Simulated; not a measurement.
An input for the program (TeWS (2H monolayer)):

```yaml
crystal:
  lattice:
    - [3.3292565399, 0.0, 0.0]
    - [-1.6646282699, 2.8832207392, 0.0]
    - [0.0, 0.0, 30.0]
  atoms:
    - { symbol: W, position: [0.3333333333, 0.6666666667, 0.5071854417] }
    - { symbol: S, position: [0.6666666667, 0.3333333333, 0.5567934964] }
    - { symbol: Te, position: [0.6666666667, 0.3333333333, 0.4432065036] }
  periodic: [true, true, false]
kpoints:
  mp_grid: { grid: [6, 6, 1] }
hamiltonian:
  xc: pbe
  pseudopotentials: { kind: paw, paw: { folder: soft_1 } }
scf:
  occupations: { method: fixed }
  convergence: { dr2_threshold: 1.0e-10 }
gw:
  n_empty_bands: 342
  ecut_chi: 65.0
  qp_bands: [v2, c2]
  qp_kpoints: band_edges
  screening: { model: contour_deformation }
```

```sh
dft run input.yaml --threads 4 --pin off --max-ram 17510MiB --backend cpu --events-out ev --progress --plain --runs-dir out
```

Q: How long will it take on 4 threads of Arm Neoverse V2, shared host, and how much memory?

It took 2.3 min; on shared hardware allow 70 s to 4.6 min. Peak host memory was 2.9 GiB. The sizes that set the cost: 5705 plane waves a state, 7 irreducible k points, 360 bands summed, 339 plane waves in the screening and 14 SCF cycles.

The screening grows as filled bands × empty bands × pairs of k points, times the square of the screening basis for the matrix.

[Paths, hosts, dates, memory and timing lines, banners, echoed tables and standing remarks are left out of the program output.]

[Logs are printed without paths, hosts, clocks, repeated set-up lines and the standing remarks that a program may print on its own settings, such as how far it seeks lower states.]

[Runs of the session that timed out or met a known fault of the program may be left out.]

[Cells called generated may have been cut or substituted from an entry of the Crystallography Open Database or the Materials Project.]

[Hosts, paths, dates, database ids (printed as entryN), source tags and the programs' standing remarks are cut or masked in the printed files.]
